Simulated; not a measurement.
Records of electronic-structure calculations.

TbFe2C2, from a guessed structure to a relaxed one. It takes space group I4/mmm (No. 139, tetragonal). The conventional cell has a = 3.451 Å, b = 3.451 Å, c = 9.553 Å, α = 90.00°, β = 90.00°, γ = 90.00°. Nearest to Tb lie 10 C at 2.88 to 3.24 Å and 8 Fe at 2.95 Å. Nearest to Fe lie 4 C at 1.93 Å and 4 Fe at 2.44 Å and 4 Tb at 2.95 Å. Nearest to C lie 4 Fe at 1.93 Å and 5 Tb at 2.88 to 3.24 Å and 5 C at 2.98 to 3.06 Å. Farther neighbours are not listed. The calculation used DFT, PBE, plane-wave PAW, default files, scalar-relativistic, ferromagnetic start, cell and ions relaxed at zero pressure (and 1 further level or step), with cutoff 420 eV, 10×10×10 k-mesh, Fermi-Dirac occupations, smearing width 0.05 eV, collinear spin, starting moments 6 3 3 0 0 μB in one of its runs. The space group, relaxed is I4/mmm. The conventional cell is a = 3.451, b = 3.451, c = 9.553 Å; α = 90.0°, β = 90.0°, γ = 90.0° and the volume per atom is 11.38 Å³ (guess 13.40). The total moment is 5.91 μB in the cell of 5 atoms. It took 2 runs, 4.9 min in all on 4 threads of Intel Xeon Platinum 8259CL at 2.50GHz (Skylake/Cascade Lake), shared host (the runs of this entry). TbFe2C2 relaxes to I4/mmm with a = 3.451, b = 3.451 and c = 9.553 Å. The guessed volume was 18 % too large. In doubt: a part-filled 4f shell, where there is one, can sit in one of many states, so energies may not be the lowest and differences between runs may mislead; derivatives with an open 4f shell can jump between states, which bears on forces and vibrations. The run is spin-polarised, with a total moment of 5.91 μB a cell (absolute 6.04). The f shell may be open and has no Hubbard U, so its place in energy and the volume are uncertain. Bands cross the Fermi level, so it is a metal or semimetal at this level. Spin-orbit coupling is left out, which can matter for elements this heavy.

[Hosts, paths, dates, database ids (printed as entryN), source tags and the programs' standing remarks are cut or masked in the printed files.]
